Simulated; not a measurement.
# Stack of 1T-CoCl2 under 1T-VTe2, shifted by two thirds of the diagonal in a perpendicular field, part 2 of 4

Aim: how the stack of 1T-CoCl2 under 1T-VTe2, shifted by two thirds of the diagonal screens a field along its normal, and what the field does to its bands. A positive field points along +c.

Plane-wave DFT, PBEsol+U-D3(BJ), built-in PAW.

So far. Step 2 (Relaxing the slab): The lattice constant a goes from 3.570 to 3.503 Å.

## (3) Atoms held, field 0

A sawtooth potential applies the field, turning back in the middle of the vacuum. With the dipole correction the typed value is the field outside the slab. The induced dipole is small, so the SCF threshold is tight.

The cell differs from the one that the last finished run ended in (c 48.402 → 27.810 Å).

input.yaml

```yaml
crystal:
  lattice:
    - [3.5029470631, 0.0, 0.0]
    - [-1.7514735316, 3.0336411448, 0.0]
    - [0.0, 0.0, 27.8099955276]
  atoms:
    - { symbol: Cl, position: [0.6666666667, 0.3333333333, 0.3236246475], spin: 0.14 }
    - { symbol: Co, position: [0.0, 0.0, 0.3708193523], spin: 2.56 }
    - { symbol: Cl, position: [0.3333333333, 0.6666666667, 0.4182406421], spin: 0.13 }
    - { symbol: Te, position: [0.3333333333, 0.6666666667, 0.5479788118], spin: -0.12 }
    - { symbol: V, position: [0.6666666667, 0.3333333333, 0.612120735], spin: 1.7 }
    - { symbol: Te, position: [0.0, 0.0, 0.6763753525], spin: -0.12 }
magnetization:
  spin_polarized: true
kpoints:
  mp_grid: { grid: [18, 18, 1] }
  band_path:
    path: [[0, 0, 0], [0.5, 0, 0], [0.33333333, 0.33333333, 0], [0, 0, 0]]
    npoints: 16
hamiltonian:
  xc: pbesol
  dispersion: d3bj
  hubbard:
    sites: [{ species: Co, l: d, u_eff: 3.0 }, { species: V, l: d, u_eff: 2.0 }]
scf:
  occupations: { method: fermi_dirac, width: 0.02585 }
  convergence: { dr2_threshold: 1.0e-10 }
efield:
  axis: 3
  dipole_correction: true
  ramp_position: 0.97
  ramp_width: 0.06
  amplitude: 0
output:
  dos: { projected: true, e_range: [-6, 5] }
  bader: true
  write_potential: true
  write_density: true
  volumetric_format: npy
  elf: true
```

On the command line:

```sh
$ dft run input.yaml --threads 4 --pin off --max-ram 12288MiB --backend cpu --events-out ev --progress --plain --runs-dir out
```

Numbers of over 12 decimals in the logs are rounded to 6 here.

What it wrote:

```text
[...]
Crystal: 6 atoms, lattice volume = 295.528 Å³
Basis set: ecut = 420 eV, 5715 PW (Γ)
Bands: 49, of which v1, the nominal top of the filled ones, is band 38 counted from 1 (37 counted from 0)
Symmetry: 6 space group operations
k-points: 37 of 324 (time reversal used)
[...]
Starting moments: Σ|m| = 4.77 μB on 6 of 6 sites
[...]
SCF iter   1: F=—  HF=-23903.482948 eV  |F-HF|=—  |Δ(HF+E_count)|=         —  Δρ=5.42e-2 (↑2.03e-2 ↓5.42e-2)  dr2=3.94e1  dr2_m=1.36e0  M=3.046 μB ∫|m|=3.837 μB  β_m=0.30  ethr=3.10e-3  p=-0.000 e·Å  D=-1.96e-6 V/Å  ΔV_dip=0.00 eV  dr2_dipole=1.33e1  V_vac-E_F(+/−)=6.90/6.90 eV  ⟨swp⟩=11.7  Hψ=18150  notcnv=0
efield: sawtooth ramp at fractional position 0.9700 (set: `efield.ramp_position`, or a place that a band, a saddle search or an elastic batch's reference lends), width 0.0600; the density the first Hamiltonian is built on has a dipole p = -0.000 e·Å; the dipole correction subtracts the counter field D = -1.96e-6 V/Å, which shifts the + side's vacuum level by +0.00 eV against the − side's; the planar-averaged density in the ramp window peaks in size at 5.7e-6 e/Å³
[...]
SCF iter   2: F=—  HF=-23905.664487 eV  |F-HF|=—  |Δ(HF+E_count)|=    2.18e0  Δρ=1.30e-1 (↑4.54e-2 ↓1.30e-1)  dr2=2.10e2  dr2_m=1.07e1  M=7.100 μB ∫|m|=7.497 μB  β_m=0.30  ethr=3.10e-3  p=-0.000 e·Å  D=-1.83e-6 V/Å  ΔV_dip=0.00 eV  dr2_dipole=5.30e1  V_vac-E_F(+/−)=5.82/5.82 eV  ⟨swp⟩=2.7  Hψ=7811  notcnv=0  defer=330  κ⁻¹=1.0e0(r=1)
[...]
SCF iter  11: F=—  HF=-23904.787514 eV  |F-HF|=—  |Δ(HF+E_count)|=   6.90e-1  Δρ=5.64e-2 (↑2.07e-2 ↓5.64e-2)  dr2=4.60e1  dr2_m=2.37e0  M=3.003 μB ∫|m|=3.962 μB  β_m=1.20  ethr=1.57e-4  p=-0.035 e·Å  D=-2.13e-2 V/Å  ΔV_dip=0.59 eV  dr2_dipole=1.65e1  V_vac-E_F(+/−)=5.44/4.85 eV  ⟨swp⟩=4.7  Hψ=8504  notcnv=0  defer=274  κ⁻¹=1.0e0(r=1)
density mixer auto → broyden: no gap read (density of states about μ 0.86 of a free-electron gas's, 48 screened modes)
SCF iter  12: F=—  HF=-23904.140720 eV  |F-HF|=—  |Δ(HF+E_count)|=   6.47e-1  Δρ=3.12e-3 (↑1.45e-3 ↓3.12e-3)  dr2=1.60e-1  dr2_m=7.83e-3  M=4.529 μB ∫|m|=5.360 μB  β_m=1.20  ethr=1.57e-4  p=0.085 e·Å  D=5.20e-2 V/Å  ΔV_dip=-1.45 eV  dr2_dipole=7.37e-2  V_vac-E_F(+/−)=4.61/6.06 eV  ⟨swp⟩=3.4  Hψ=6261  notcnv=0  defer=326  κ⁻¹=2.3e-4(r=2)
[...]
SCF iter  38: F=-23904.170787 eV  HF=-23904.170787 eV  |F-HF|=8.00e-11  |Δ(HF+E_count)|=  5.09e-11  Δρ=4.46e-8 (↑3.01e-8 ↓4.46e-8)  dr2=2.63e-11  dr2_m=1.73e-12  M=4.561 μB ∫|m|=5.334 μB  ethr=1.00e-12  p=0.014 e·Å  D=8.51e-3 V/Å  ΔV_dip=-0.24 eV  dr2_dipole=8.06e-12  V_vac-E_F(+/−)=4.78/5.02 eV  ⟨swp⟩=13.6  Hψ=13435  notcnv=0
[...]
SCF 1 converged in 38 iterations: F = -23904.170787 eV  dr2 = 2.63e-11
[...]
Symmetry: 2 space group operations
k-points: 91 of 324 (time reversal used)
[...]
SCF iter   1: F=—  HF=-23904.170787 eV  |F-HF|=—  |Δ(HF+E_count)|=         —  Δρ=4.66e-8 (↑3.21e-8 ↓4.66e-8)  dr2=2.65e-11  dr2_m=1.82e-12  M=4.561 μB ∫|m|=5.334 μB  ethr=1.00e-12  p=0.014 e·Å  D=8.51e-3 V/Å  ΔV_dip=-0.24 eV  dr2_dipole=8.03e-12  V_vac-E_F(+/−)=4.78/5.02 eV  ⟨swp⟩=1.5  Hψ=45051  notcnv=0
efield: sawtooth ramp at fractional position 0.9700 (kept from the solve that this one continues, or follows in the run), width 0.0600; the density the first Hamiltonian is built on has a dipole p = 0.014 e·Å; the dipole correction subtracts the counter field D = 8.51e-3 V/Å, which shifts the + side's vacuum level by -0.24 eV against the − side's; the planar-averaged density in the ramp window peaks in size at 5.0e-6 e/Å³
[...]
SCF iter   2: F=—  HF=-23904.171236 eV  |F-HF|=—  |Δ(HF+E_count)|=   4.49e-4  Δρ=8.28e-5 (↑8.28e-5 ↓4.80e-5)  dr2=9.32e-6  dr2_m=1.00e-5  M=4.557 μB ∫|m|=5.330 μB  ethr=1.32e-6  p=0.014 e·Å  D=8.62e-3 V/Å  ΔV_dip=-0.24 eV  dr2_dipole=2.01e-8  V_vac-E_F(+/−)=4.78/5.02 eV  ⟨swp⟩=1.0  Hψ=34225  notcnv=0
[...]
SCF iter  10: F=-23904.171335 eV  HF=-23904.171335 eV  |F-HF|=7.28e-12  |Δ(HF+E_count)|=  5.09e-11  Δρ=2.20e-8 (↑5.64e-9 ↓2.20e-8)  dr2=7.47e-12  dr2_m=3.23e-13  M=4.555 μB ∫|m|=5.327 μB  ethr=1.00e-12  p=0.014 e·Å  D=8.69e-3 V/Å  ΔV_dip=-0.24 eV  dr2_dipole=2.50e-12  V_vac-E_F(+/−)=4.78/5.02 eV  ⟨swp⟩=1.0  Hψ=18564  notcnv=0
[...]
SCF 2 converged in 10 iterations: F = -23904.171335 eV  dr2 = 7.47e-12
an SCF along what the orbitals of the run's state read of its open shells (or to have them read: on a GPU, or by another smearing), with 4 of the crystal's symmetry operations given up (91 k-points in place of 37), reached no lower state that the run goes on to. This is no proof of a minimum
[...]
this state was not tested for a lower state beside it, because the mixer in use, unlike msr1, does not test its closes by its own steps (another_mixer; see scf.mixing.algorithm and scf.lower_state_search)
NSCF: frozen V_eff on 49 k-points
[...]
SCF converged after 38 iterations
Magnetization: 4.5610 μB (40.2805 up, 35.7195 down)
Absolute magnetization: 5.3366 μB (∫|ρ↑−ρ↓|, with the PAW one-centre terms)
[...]
Per-site moments (μB) at R_I (Å): [(0.137355, 0.994530), (2.558681, 0.994530), (0.134888, 0.995947), (-0.115807, 1.112382), (1.707918, 1.112382), (-0.119321, 1.113238)]
Free energy (F): -23904.170787 eV
[...]
Internal energy: -23904.164783 eV  (E = F + TS)
E sigma→0 (E₀):  -23904.167785 eV
Entropy (-TS):   -0.006004 eV (-1.001 meV/atom)
Fermi energy:    1.578207 eV
Dipole field:    D = 0.008512 V/Å  (p = 0.013901 e·Å, saw-weighted, corrected)
Work function:   Φ+ = 4.7848 eV   Φ− = 5.0215 eV
Levels:          The Fermi level and band energies are counted from a zero that moves with the ramp; work functions are not
[...]
--- Band table (eV; the first three rows and the last of 74) ---
  k-point 0 ↑: bands = [... 34 lower, -0.3715, -0.0845, -0.0845, 0.4854, 0.4854, 1.1688, 3.6491, 3.6491, ... 7 higher]
  k-point 1 ↑: bands = [... 34 lower, -0.4744, -0.0631, -0.0596, 0.4475, 0.5073, 1.1555, 3.3790, 3.6050, ... 7 higher]
  k-point 2 ↑: bands = [... 34 lower, -0.5228, -0.1235, 0.0132, 0.3414, 0.5463, 1.0894, 2.8021, 3.4696, ... 7 higher]
  k-point 36 ↓: bands = [... 34 lower, -0.3497, -0.2707, 1.6314, 2.4343, 2.4430, 3.9158, 3.9954, 4.0072, ... 7 higher]
Occupation matrices written to <dir>
--- Bader charges: 6 sites ---
  site symbol  charge [e]  shift [e]    m [muB]
     0     Cl     -0.5652     0.0030     0.1893
     1     Co      1.1228     0.0059     2.6066
     2     Cl     -0.5788     0.0030     0.1836
     3     Te     -0.4848     0.0010    -0.1221
     4      V      1.0100     0.0021     1.8323
     5     Te     -0.5040     0.0010    -0.1287
  estimated error of the sums over rays = 4.8e-4 e
```

Run time: 11 min. Hardware: 4 threads of Arm Neoverse V1, shared host; peak memory 5.3 GiB; 41 min of CPU time.

This step gave:

```yaml
energy_at_zero_smearing: -23904.1678 eV
total_moment: 4.561 μB
site_moments: 0.1374, 2.559, 0.1349, -0.1158, 1.708, -0.1193 μB
work_function_upper_face: 4.785 eV
work_function_lower_face: 5.021 eV
dipole_along_the_normal: 0.01390 e·Å
step_between_the_vacuum_levels: -0.2367 eV
```

Running mean over a fixed 2.8 Å (it still follows the layers) of the planar mean; the ramp of the sawtooth is left out. Electron's electrostatic potential energy less the Fermi level against z:

| z (Å) | electron's electrostatic potential energy less the Fermi level (eV) |
| --- | --- |
| 3.5 | 5.02 |
| 4.0 | 5.02 |
| 4.5 | 5.02 |
| 5.0 | 5.02 |
| 5.5 | 5.02 |
| 6.0 | 5.00 |
| 6.5 | 4.92 |
| 7.0 | 4.44 |
| 7.5 | 2.80 |
| 8.0 | 0.553 |
| 8.5 | -1.54 |
| 9.0 | -4.12 |
| 9.5 | -6.39 |
| 10.0 | -7.49 |
| 10.5 | -7.60 |
| 11.0 | -6.82 |
| 11.5 | -4.84 |
| 12.0 | -2.25 |
| 12.5 | -0.268 |
| 13.0 | 1.31 |
| 13.5 | 1.84 |
| 14.0 | 1.57 |
| 14.5 | 0.309 |
| 15.0 | -1.30 |
| 15.5 | -3.02 |
| 16.0 | -4.12 |
| 16.5 | -4.68 |
| 17.0 | -5.33 |
| 17.5 | -4.75 |
| 18.0 | -4.17 |
| 18.5 | -3.16 |
| 19.0 | -1.45 |
| 19.5 | 0.150 |
| 20.0 | 1.59 |
| 20.5 | 2.53 |
| 21.0 | 3.91 |
| 21.5 | 4.57 |
| 22.0 | 4.74 |
| 22.5 | 4.77 |
| 23.0 | 4.78 |
| 23.5 | 4.78 |
| 24.0 | 4.78 |
| 24.5 | 4.78 |

The density of states has structure finer than the step of the table below, so its rows give means over 0.25 eV, whole bins alone (the curve runs from -6 to 1.99 eV). Peaks (eV: height): total -4.620: 10.0, -4.460: 10.9, -4.370: 19.3, -4.290: 10.5, -2.580: 13.7, 0.700: 12.0, 0.810: 10.0; up -4.460: 6.08, -4.320: 4.98, -2.800: 4.76, -2.610: 5.74, -2.250: 7.16, -1.920: 6.04, 0.700: 10.3; down -4.620: 7.10, -4.370: 14.9, -3.300: 6.68, -2.580: 9.03, 0.230: 7.49, 0.810: 9.41, 1.030: 7.27.

The density of states by energy, zero at the Fermi level; means over each step; values in states/eV a cell:

| energy (eV) | total | up | down |
| --- | --- | --- | --- |
| -5.75 | 2.16 | 1.29 | 0.874 |
| -5.50 | 2.29 | 1.63 | 0.663 |
| -5.25 | 2.98 | 1.98 | 0.998 |
| -5.00 | 4.62 | 3.46 | 1.16 |
| -4.75 | 6.82 | 3.04 | 3.77 |
| -4.50 | 9.15 | 3.43 | 5.72 |
| -4.25 | 7.67 | 3.51 | 4.16 |
| -4.00 | 5.90 | 2.89 | 3.01 |
| -3.75 | 4.68 | 2.42 | 2.26 |
| -3.50 | 3.45 | 2.25 | 1.20 |
| -3.25 | 4.41 | 1.99 | 2.43 |
| -3.00 | 5.62 | 1.97 | 3.65 |
| -2.75 | 7.10 | 3.58 | 3.52 |
| -2.50 | 7.41 | 4.04 | 3.37 |
| -2.25 | 5.86 | 4.49 | 1.37 |
| -2.00 | 5.07 | 3.25 | 1.81 |
| -1.75 | 4.22 | 2.08 | 2.14 |
| -1.50 | 3.96 | 2.36 | 1.59 |
| -1.25 | 2.65 | 1.09 | 1.56 |
| -1.00 | 2.36 | 1.18 | 1.18 |
| -0.75 | 2.44 | 1.24 | 1.21 |
| -0.50 | 2.59 | 1.91 | 0.682 |
| -0.25 | 1.29 | 0.788 | 0.502 |
| 0.00 | 2.85 | 1.29 | 1.56 |
| 0.25 | 3.66 | 0.661 | 3.00 |
| 0.50 | 1.57 | 1.30 | 0.272 |
| 0.75 | 6.63 | 2.81 | 3.81 |
| 1.00 | 5.14 | 0.431 | 4.71 |
| 1.25 | 2.16 | 0.507 | 1.65 |
| 1.50 | 2.10 | 1.06 | 1.04 |
| 1.75 | 1.87 | 1.23 | 0.638 |

Projected DOS per atom over height of the atomic layer and energy from the Fermi level. Layers: Cl Co Cl Te V Te from below.

Values in states/eV, 22 rows by 6 columns, each cell a mean:
```
0.00 0.00 0.00 0.35 1.01 0.36
0.00 0.03 0.01 0.34 1.42 0.34
0.28 2.18 0.28 0.22 0.68 0.21
0.25 2.12 0.24 0.38 2.03 0.39
0.03 0.96 0.03 0.27 0.54 0.27
0.02 1.65 0.02 0.29 0.83 0.29
0.00 0.01 0.00 0.50 1.00 0.49
0.00 0.00 0.00 0.51 1.29 0.48
0.00 0.00 0.01 0.73 0.87 0.73
0.01 0.01 0.03 1.11 1.46 1.04
0.05 0.04 0.12 1.54 1.33 1.32
0.69 0.39 0.70 0.96 1.27 1.26
1.43 2.30 1.33 0.79 0.79 0.89
0.74 1.84 0.64 0.93 0.70 0.92
0.82 0.74 0.75 0.66 0.44 0.77
1.11 0.55 1.01 0.52 0.28 0.58
1.44 1.06 1.11 0.81 0.33 0.78
2.02 1.60 2.18 1.17 0.40 1.09
1.58 1.78 1.58 0.90 0.31 0.86
0.69 1.64 0.78 0.37 0.20 0.34
0.47 0.91 0.52 0.19 0.13 0.19
0.69 0.85 0.74 0.03 0.02 0.02
```
Columns: height of the atomic layer (Å) from 9 to 18.8 (not evenly spaced); rows upwards: energy from the Fermi level (eV) from -5.96 to 1.96.

Projected DOS per atom, spin up over height of the atomic layer and energy from the Fermi level. Layers: Cl Co Cl Te V Te from below.

Ten even steps from '0' (0.00 states/eV) to '9' (1.81 states/eV), each cell a mean:
```
000121
000121
000000
000191
000021
000040
000151
000040
000121
000262
000353
313253
535232
211222
201212
313101
333111
344313
262212
282101
141000
141000
```
Columns: height of the atomic layer (Å) from 9 to 18.8 (not evenly spaced); rows upwards: energy from the Fermi level (eV) from -5.96 to 1.96.

Projected DOS per atom, spin down over height of the atomic layer and energy from the Fermi level. Layers: Cl Co Cl Te V Te from below.

Values in states/eV, 22 rows by 6 columns, each cell a mean:
```
0.00 0.00 0.00 0.04 0.47 0.04
0.00 0.03 0.01 0.11 0.93 0.11
0.28 2.18 0.28 0.08 0.59 0.08
0.25 2.12 0.24 0.06 0.21 0.06
0.02 0.96 0.02 0.09 0.08 0.09
0.02 1.65 0.02 0.12 0.06 0.12
0.00 0.01 0.00 0.22 0.09 0.22
0.00 0.00 0.00 0.35 0.40 0.34
0.00 0.00 0.00 0.46 0.33 0.46
0.00 0.01 0.01 0.65 0.31 0.62
0.00 0.01 0.03 0.89 0.38 0.75
0.01 0.03 0.03 0.49 0.28 0.61
0.38 1.71 0.37 0.41 0.20 0.47
0.33 1.61 0.34 0.44 0.18 0.47
0.44 0.64 0.42 0.24 0.11 0.35
0.42 0.25 0.33 0.31 0.10 0.31
0.87 0.42 0.54 0.48 0.13 0.46
1.30 0.73 1.45 0.56 0.13 0.53
1.18 0.57 1.18 0.45 0.11 0.41
0.27 0.10 0.32 0.16 0.07 0.15
0.22 0.10 0.27 0.06 0.03 0.06
0.45 0.12 0.49 0.00 0.00 0.00
```
Columns: height of the atomic layer (Å) from 9 to 18.8 (not evenly spaced); rows upwards: energy from the Fermi level (eV) from -5.96 to 1.96.

Deep bands are left out, so band numbers here count from the lowest band kept and differ from the log's. Electronic bands along the path, in eV, zero at the Fermi level; # counts the bands kept:

| point | up #17 | up #18 | up #19 | up #20 | down #11 | down #13 | down #14 | down #15 |
| --- | --- | --- | --- | --- | --- | --- | --- | --- |
| Γ | -1.09 | -0.41 | 2.07 | 2.07 | -0.60 | 0.13 | 1.07 | 1.11 |
| halfway | -1.19 | -1.05 | 0.53 | 1.20 | -2.34 | -0.87 | 0.24 | 0.30 |
| M | -1.48 | -0.25 | -0.06 | 0.69 | -2.24 | -1.31 | -0.30 | 0.10 |
| halfway | -1.98 | -0.48 | -0.02 | 0.66 | -2.38 | -1.95 | -1.87 | 0.08 |
| K | -2.07 | -0.29 | -0.29 | 0.56 | -2.67 | -1.93 | -1.85 | 0.05 |
| halfway | -1.22 | -0.77 | 0.42 | 0.65 | -2.61 | -1.28 | -0.79 | 0.23 |
| Γ | -1.09 | -0.41 | 2.07 | 2.07 | -0.60 | 0.13 | 1.07 | 1.11 |

Spin density in the ca plane at fractional y = 0.000, with atoms of Co and Te within 0.2 Å of it.

Ten even steps from '0' (-0.02 × 1e0 e/Å³) to '9' (6.39 × 1e0 e/Å³), each cell a mean:
```
00000000000015510000000000000000000000000000
00000000000000000000000000000000000000000000
00000000000000000000000000000000000000000000
00000000000000000000000000000000000000000000
00000000000000000000000000000000000000000000
00000000000000000000000000000000000000000000
00000000000000000000000000000000000000000000
00000000000001100000000000000000000000000000
00000000000029920000000000000000000000000000
```
Columns run along c (16.0 Å, from fractional 0.20 to 0.77 of the cell), rows up along a (3.5 Å). Atoms in or near the plane, at fractional coordinates: Co at (0.37, 0.00), Te at (0.68, 0.00).

Valence density in the ca plane at fractional y = 0.000, with atoms of Co and Te within 0.2 Å of it. It is the smooth field of the valence electrons, not physical close to the nuclei.

Ten steps, logarithmic in the rise over the least value, from '0' (0 e/Å³) to '9' (34 e/Å³), each cell a mean:
```
00000000000158851000000000000000011367631000
00000000000124421000000000000000011234321000
00000000011111111100000000111110011111110000
00000000011110011110000001111111111111000000
00000000111110011111000001122111110000000000
00000000011110011110000001111111111111100000
00000000000112211000000000011100011122210000
00000000000146641000000000000000011356531000
00000000000269961000000000000000011478742000
```
Columns run along c (16.0 Å, from fractional 0.20 to 0.77 of the cell), rows up along a (3.5 Å). Atoms in or near the plane, at fractional coordinates: Co at (0.37, 0.00), Te at (0.68, 0.00).

Electrostatic potential energy in the ca plane at fractional y = 0.000, with atoms of Co and Te within 0.2 Å of it. With pseudopotentials it is smooth inside the atoms' cores, unlike the true potential.

Ten even steps from '0' (-30 eV) to '9' (6 eV), each cell a mean:
```
99984000168999999999999999747997489999999999
99987311589999999998899998863553689999999999
99988877888999999987788888887557899999999999
99888888888899999875567777788889999999999999
98888999888899999875467766789999999999999999
99888888888899999986678877888778999999999999
99988645789999999988888888874335799999999999
99985000279999999999999999845995589999999999
99973000068999999999999999748998489999999999
```
Columns run along c (16.0 Å, from fractional 0.29 to 0.87 of the cell; values clipped at the 3rd and 97th percentile), rows up along a (3.5 Å). Atoms in or near the plane, at fractional coordinates: Co at (0.37, 0.00), Te at (0.68, 0.00).

The work function of the upper face is 4.78 eV.

## (4) Atoms held, field 0.1 V/Å

Edit input.yaml of step 3 so:

```diff
@@ -30,8 +30,6 @@
   dipole_correction: true
-  ramp_position: 0.97
-  ramp_width: 0.06
-  amplitude: 0
+  ramp_position: 0.9669
+  ramp_width: 0.0791
+  amplitude: 0.1
 output:
-  dos: { projected: true, e_range: [-6, 5] }
-  bader: true
   write_potential: true
@@ -39,2 +37 @@
   volumetric_format: npy
-  elf: true
```

What it wrote:

```text
[...]
Crystal: 6 atoms, lattice volume = 295.528 Å³
Basis set: ecut = 420 eV, 5715 PW (Γ)
Bands: 49, of which v1, the nominal top of the filled ones, is band 38 counted from 1 (37 counted from 0)
Symmetry: 6 space group operations
k-points: 37 of 324 (time reversal used)
[...]
Starting moments: Σ|m| = 4.77 μB on 6 of 6 sites
[...]
k-point 1 ↑: bands = [... 34 lower, -0.4660, -0.0505, -0.0491, 0.4552, 0.5159, 1.1658, 3.3902, 3.6156, ... 7 higher]
  k-point 2 ↑: bands = [... 34 lower, -0.5147, -0.1106, 0.0236, 0.3494, 0.5576, 1.0991, 2.8139, 3.4802, ... 7 higher]
  k-point 36 ↓: bands = [... 34 lower, -0.3320, -0.2634, 1.6280, 2.4558, 2.4641, 3.9217, 4.0006, 4.0177, ... 7 higher]
Occupation matrices written to <dir>
[key lines of the parts left out:]
SCF converged after 38 iterations
Magnetization: 4.5500 μB (40.2750 up, 35.7250 down)
Free energy (F): -23904.175663 eV
Fermi energy:    1.586414 eV
Dipole field:    D = 0.051212 V/Å  (p = 0.083638 e·Å, saw-weighted, corrected)
```

It took 12 min on 4 threads; peak memory 5.3 GiB; 44 min of CPU time.

The dipole is 0.0836 e·Å, 0.0697 e·Å from its value without field.

## (5) Atoms held, field -0.1 V/Å

Edit input.yaml of step 4 so:

```diff
@@ -32,3 +32,3 @@
   ramp_width: 0.0791
-  amplitude: 0.1
+  amplitude: -0.1
 output:
```

What it wrote:

```text
[...]
Crystal: 6 atoms, lattice volume = 295.528 Å³
Basis set: ecut = 420 eV, 5715 PW (Γ)
Bands: 49, of which v1, the nominal top of the filled ones, is band 38 counted from 1 (37 counted from 0)
Symmetry: 6 space group operations
k-points: 37 of 324 (time reversal used)
[...]
Starting moments: Σ|m| = 4.77 μB on 6 of 6 sites
[...]
k-point 1 ↑: bands = [... 34 lower, -0.4767, -0.0761, -0.0706, 0.4391, 0.4981, 1.1448, 3.3673, 3.5938, ... 7 higher]
  k-point 2 ↑: bands = [... 34 lower, -0.5249, -0.1368, 0.0023, 0.3328, 0.5345, 1.0791, 2.7897, 3.4584, ... 7 higher]
  k-point 36 ↓: bands = [... 34 lower, -0.3680, -0.2781, 1.6401, 2.4191, 2.4282, 3.9091, 3.9896, 3.9958, ... 7 higher]
Occupation matrices written to <dir>
[key lines of the parts left out:]
SCF converged after 56 iterations
Magnetization: 4.5716 μB (40.2858 up, 35.7142 down)
Free energy (F): -23904.172870 eV
Fermi energy:    1.569421 eV
Dipole field:    D = -0.033973 V/Å  (p = -0.055484 e·Å, saw-weighted, corrected)
```

Elapsed: 12 min, on 4 threads; peak memory 5.3 GiB.

The dipole is -0.0555 e·Å, -0.0694 e·Å from its value without field.

(Part 2 of 4 ends here.)

[Logs are printed without paths, hosts, clocks, repeated set-up lines and the standing remarks that a program may print on its own settings, such as how far it seeks lower states.]

[Hosts, paths, dates, database ids (printed as entryN), source tags and the programs' standing remarks are cut or masked in the printed files.]

[Maps of the electrostatic potential energy from the program leave out the sawtooth potential of an applied field or a dipole correction, so their vacuum need not be flat; planar profiles and work functions include it.]
